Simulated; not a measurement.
**MoS2/WS2 (heterobilayer): band gap by G0W0 on PBEsol**

How far does one-shot GW move the PBEsol gap of MoS2/WS2 (heterobilayer)?

Method: PBEsol, then G0W0 on it, plane waves, PAW.

Report form: the programs' logs are mostly left out.

## (1) Starting point

The cell holds 6 atoms: 1 Mo, 4 S and 1 W. Cell: a = 3.116 Å, b = 3.116 Å, c = 41.200 Å, α = 90.0°, β = 90.0°, γ = 120.0°. Regions: layer 1 (MoS2), 3 atoms (1 Mo and 2 S); layer 2 (WS2), 3 atoms (1 W and 2 S). Vacuum lies along c.

The structure was relaxed with PBEsol-D3(BJ). The runs that relaxed it are not among those shown. Spin-orbit coupling is left out unless a step names it. The default PAW set here is soft_2. Its files were made with PBE. The Coulomb interaction is cut off across the vacuum.

## (2) Bands along the symmetry lines

The cheap functional maps the bands first; the places of the edges decide which points the dearer methods must see.

This step: DFT, PBEsol, plane waves, PAW.

input.yaml reads:

```yaml
crystal:
  lattice:
    - [3.1162077438, 0.0, 0.0]
    - [-1.5581038719, 2.6987150696, 0.0]
    - [0.0, 0.0, 41.2]
  atoms:
    - { symbol: Mo, position: [0.3333333333, 0.6666666667, 0.428487749] }
    - { symbol: S, position: [0.6666666667, 0.3333333333, 0.4664047126] }
    - { symbol: S, position: [0.6666666667, 0.3333333333, 0.3905527484] }
    - { symbol: W, position: [0.6666666667, 0.3333333333, 0.5712390979] }
    - { symbol: S, position: [0.3333333333, 0.6666666667, 0.6094472516] }
    - { symbol: S, position: [0.3333333333, 0.6666666667, 0.5330444421] }
  periodic: [true, true, false]
kpoints:
  mp_grid: { grid: [9, 9, 1] }
  band_path:
    path:
      - [0, 0, 0]
      - [0.5, 0, 0]
      - [0.3333333333333, 0.3333333333333, 0]
      - [0, 0, 0]
    npoints: 10
hamiltonian:
  xc: pbesol
scf:
  occupations: { method: fermi_dirac, width: 0.02 }
  n_extra_bands: 6
output:
  eigenvalues: true
  write_density: true
  write_potential: true
  elf: true
  volumetric_format: npy
```

Started as:

```sh
> dft run input.yaml --threads 3 --pin off --max-ram 92160MiB --backend cuda --events-out ev --progress --plain --runs-dir out --devices 1 --max-vram 13GiB  # rebuilt from the run's record
```

Run time: 13 s. Hardware: 1 × NVIDIA H100 80GB HBM3 (shared by 6 runs) with 3 threads of AMD EPYC 7R13 (Zen 3), shared host; peak memory 1 GiB.

Numbers from this step:

* filled bands: 26
* gap: 1.079 eV
* valence top at: Γ
* conduction bottom at: k = (0.167, 0.167, 0.000)
* least direct gap: 1.704 eV
* cell height: 41.2 Å
* thickness between outer atoms: 9.018 Å
* ionisation potential (top face): 5.215 eV
* electron affinity (top face): 4.135 eV

The gap is indirect, with the least direct gap 0.62 eV higher.

The electronic bands at the labelled points (eV, zero at the top of the highest nominally filled band):

| point | band 23 | band 24 | band 25 | band 26 | band 27 | band 28 | band 29 | band 30 |
| --- | --- | --- | --- | --- | --- | --- | --- | --- |
| Γ | -2.00 | -2.00 | -1.00 | 0.00 | 2.25 | 2.25 | 2.47 | 2.47 |
| halfway | -2.34 | -1.90 | -1.54 | -1.43 | 1.45 | 1.79 | 1.98 | 2.19 |
| M | -1.68 | -1.52 | -1.47 | -1.36 | 1.81 | 2.29 | 2.64 | 3.02 |
| halfway | -2.87 | -2.51 | -1.06 | -0.88 | 1.68 | 2.27 | 2.51 | 2.68 |
| K | -2.86 | -2.85 | -0.73 | -0.49 | 1.22 | 1.57 | 2.03 | 2.95 |
| halfway | -1.86 | -1.71 | -1.51 | -1.41 | 1.08 | 1.65 | 1.95 | 2.17 |
| Γ | -2.00 | -2.00 | -1.00 | 0.00 | 2.25 | 2.25 | 2.47 | 2.47 |

Valence density in the ca plane at fractional y = 0.333, with atoms of S and W within 0.2 Å of it. It is the smooth field of the valence electrons, not physical close to the nuclei.

Values in e/Å³, 5 rows by 16 columns, each cell a mean:
```
0.0 0.0 0.0 0.0 0.0 0.0 0.4 0.9 0.5 0.5 0.9 0.3 0.1 0.4 2.3 1.4
0.0 0.0 0.0 0.0 0.0 0.0 0.7 0.7 0.5 0.6 0.7 0.6 0.1 0.4 4.1 2.9
0.0 0.0 0.0 0.0 0.0 0.0 0.4 0.9 0.5 0.5 0.9 0.4 0.1 0.4 2.4 1.5
0.0 0.0 0.0 0.0 0.0 0.0 0.1 0.3 0.6 0.5 0.3 0.1 0.2 0.5 0.4 0.4
0.0 0.0 0.0 0.0 0.0 0.0 0.1 0.3 0.5 0.5 0.3 0.1 0.2 0.5 0.4 0.4
```
Columns run along c (16.0 Å, from fractional 0.22 to 0.60 of the cell), rows up along a (3.1 Å). Atoms in or near the plane, at fractional coordinates: S at (0.47, 0.67), S at (0.39, 0.67), W at (0.57, 0.67).

ELF in the ca plane at fractional y = 0.333, with atoms of S and W within 0.2 Å of it. It is the smooth field of the valence electrons, not physical close to the nuclei.

Ten even steps from '0' (0.00) to '9' (0.94), each cell a mean:
```
68988863125888872024552355335543100000000000
89973674237745995001223656622210000000000000
99940375237502896000125613732100000000000000
89975774237756995002323666623210000000000000
57888863225888861135653354235553200000000000
12345422322455310267775322367776521000000000
00012212431121100378876433577887631000000000
13456532222466420267775222367776420000000000
```
Columns run along c (16.0 Å, from fractional 0.36 to 0.75 of the cell), rows up along a (3.1 Å). Atoms in or near the plane, at fractional coordinates: S at (0.47, 0.67), S at (0.39, 0.67), W at (0.57, 0.67).

## (3) G0W0 on the 9×9×1 mesh

G0W0 replaces the xc potential by the self-energy, built once from these orbitals. Only a window of levels is corrected, while the sums run over the empty bands that the input names.

This step: G0W0 on PBEsol, plane waves, PAW.

input.yaml, the sections that differ from step 2:

```yaml
kpoints:
  mp_grid: { grid: [9, 9, 1] }
scf:
  occupations: { method: fixed }
  convergence: { dr2_threshold: 1.0e-10 }
gw:
  n_empty_bands: 671
  ecut_chi: 90.0
  qp_bands: [v2, c2]
  qp_kpoints: band_edges
  screening: { model: contour_deformation }
# crystal, hamiltonian: as in step 2
# output: removed
```

Wall time 3.4 min (1 × NVIDIA H100 80GB HBM3 (shared by 6 runs) with 3 threads); peak memory 3.2 GiB.

Numbers from this step:

- bands summed: 697
- plane waves in the screening matrix: 717
- q-points in the mesh: 81
- G0W0 gap on the mesh: 1.817 eV
- k of the valence top: 0, 0, 0
- k of the conduction bottom: 0.1111, 0.2222, 0
- starting gap on the mesh: 1.169 eV
- Z at the valence top: 0.7461
- Z at the conduction bottom: 0.7465
- least direct G0W0 gap on the computed points: 2.486 eV

The gap on the mesh goes from 1.17 eV to 1.82 eV, a correction of +0.65 eV. Between the two edge states, bare exchange in place of the xc potential would open the gap by 4.99 eV, and correlation takes back 4.35 eV. The start differs from the 1.08 eV found before because this mesh misses an edge.

Limits: finite bands, cutoff and mesh; coarse mesh for a sheet; no spin-orbit coupling. v1 is the top filled band, c1 the lowest empty one. Levels before and after the correction, in eV, zero at the valence-band top of each column:

|  | conduction bottom | valence top |
| --- | --- | --- |
| Kohn-Sham | 1.17 | 0.00 |
| G0W0 | 1.82 | 0.00 |

|  | level | occupation | energy (eV) |
| --- | --- | --- | --- |
| Kohn-Sham | Γ v2 | 2 | -0.996 |
| Kohn-Sham | Γ v1 | 2 | 0.000 |
| Kohn-Sham | Γ c1-c2 | 0 | 2.251 |
| Kohn-Sham | (0.111 0.222 0) v2 | 2 | -1.541 |
| Kohn-Sham | (0.111 0.222 0) v1 | 2 | -1.451 |
| Kohn-Sham | (0.111 0.222 0) c1 | 0 | 1.169 |
| Kohn-Sham | (0.111 0.222 0) c2 | 0 | 1.718 |
| G0W0 | Γ v2 | 2 | -1.030 |
| G0W0 | Γ v1 | 2 | 0.000 |
| G0W0 | Γ c1-c2 | 0 | 2.969 |
| G0W0 | (0.111 0.222 0) v2 | 2 | -1.476 |
| G0W0 | (0.111 0.222 0) v1 | 2 | -1.512 |
| G0W0 | (0.111 0.222 0) c1 | 0 | 1.817 |
| G0W0 | (0.111 0.222 0) c2 | 0 | 2.391 |

How the two edges are built up, in eV (the quasiparticle level is the starting level plus Σx plus Σc less Vxc):

| run | edge | start | Σx | Σc | Vxc | Z | QP |
| --- | --- | --- | --- | --- | --- | --- | --- |
| G0W0 | valence top | -5.24 | -19.27 | 0.64 | -18.54 | 0.75 | -5.32 |
| G0W0 | conduction bottom | -4.07 | -13.56 | -3.70 | -17.83 | 0.75 | -3.51 |

The mesh misses an edge: the PBEsol gap is 1.17 eV on it and 1.08 eV over path and its own mesh together. Taking the shift of +0.65 eV as rigid gives 1.73 eV for the zone.

## (4) Spin-orbit coupling

The many-body steps leave out spin-orbit coupling, so its effect is taken from a two-component run, with twice the bands.

This step: DFT, PBEsol with spin-orbit coupling, plane waves, PAW.

input.yaml, the sections that differ from step 3:

```yaml
kpoints:
  mp_grid: { grid: [9, 9, 1] }
  band_path:
    path:
      - [0.0, 0.0, 0.0]
      - [0.5, 0.0, 0.0]
      - [0.3333333333, 0.3333333333, 0.0]
      - [0.1666666667, 0.1666666667, 0.0]
    npoints: 1
scf:
  occupations: { method: fermi_dirac, width: 0.02 }
  n_extra_bands: 12
magnetization:
  noncollinear: true
  spin_orbit: true
output:
  eigenvalues: true
# crystal, hamiltonian: as in step 3
# gw: removed
```

Wall time 10 s (1 × NVIDIA H100 80GB HBM3 (shared by 6 runs) with 3 threads); peak memory 1.1 GiB.

Numbers from this step:

```yaml
gap: 1.038 eV
valence_top_at: Γ
conduction_bottom_at: k = (0.167, 0.167, 0.000)
least_direct_gap: 1.511 eV
cell_height: 41.2 Å
thickness_between_outer_atoms: 9.018 Å
ionisation_potential_top_face: 5.201 eV
electron_affinity_top_face: 4.163 eV
```

The gap stands −0.04 eV against PBEsol.

With spin-orbit coupling the PBEsol gap goes from 1.079 eV to 1.038 eV, a change of −0.041 eV, read at the same corners and edge points and on the mesh. Added to the G0W0 gap, 1.727 eV (1.817 eV on the mesh, less 0.090 eV for edges off it), it gives 1.686 eV.

## (5) Results

```json
{"PBEsol gap": "1.08 eV, indirect", "G0W0 gap on the mesh": "1.82 eV, from k = Γ to k = (0.111, 0.222, 0.000)", "G0W0 gap over the zone (rigid shift)": "1.73 eV", "with the spin-orbit change": "1.69 eV", "GW settings": "9×9×1 mesh, 671 empty bands, screening to 90 eV", "known limits": "not at the basis limit; coarse mesh for a sheet"}
```

What this shows: G0W0 changes the gap by +0.65 eV, from 1.17 eV to 1.82 eV on the mesh: the valence edge shifts by −0.08 eV and the conduction edge by +0.57 eV on the run's own scale; in a sheet such absolute shifts are far from their band limit. Z is 0.75 and 0.75 at the edges, as usual for well-defined quasiparticles. The GW step took 3.4 min, about 16 times the 13 s of the PBEsol step. The run is at finite bands, cutoff and mesh; with a second rung (304 bands and 50 eV gave 1.76 eV, 697 bands and 90 eV 1.82 eV), a line in one over the bands estimates the limit at 1.86 eV on this mesh. The mesh in the plane is coarse for a sheet; gap and any exciton binding can still move on denser ones.

[Paths, hosts, dates, memory and timing lines, banners, echoed tables and standing remarks are left out of the program output.]

[Logs are printed without paths, hosts, clocks, repeated set-up lines and the standing remarks that a program may print on its own settings, such as how far it seeks lower states.]

[Runs of the session that timed out or met a known fault of the program may be left out.]

[Cells called generated may have been cut or substituted from an entry of the Crystallography Open Database or the Materials Project.]

[Hosts, paths, dates, database ids (printed as entryN), source tags and the programs' standing remarks are cut or masked in the printed files.]
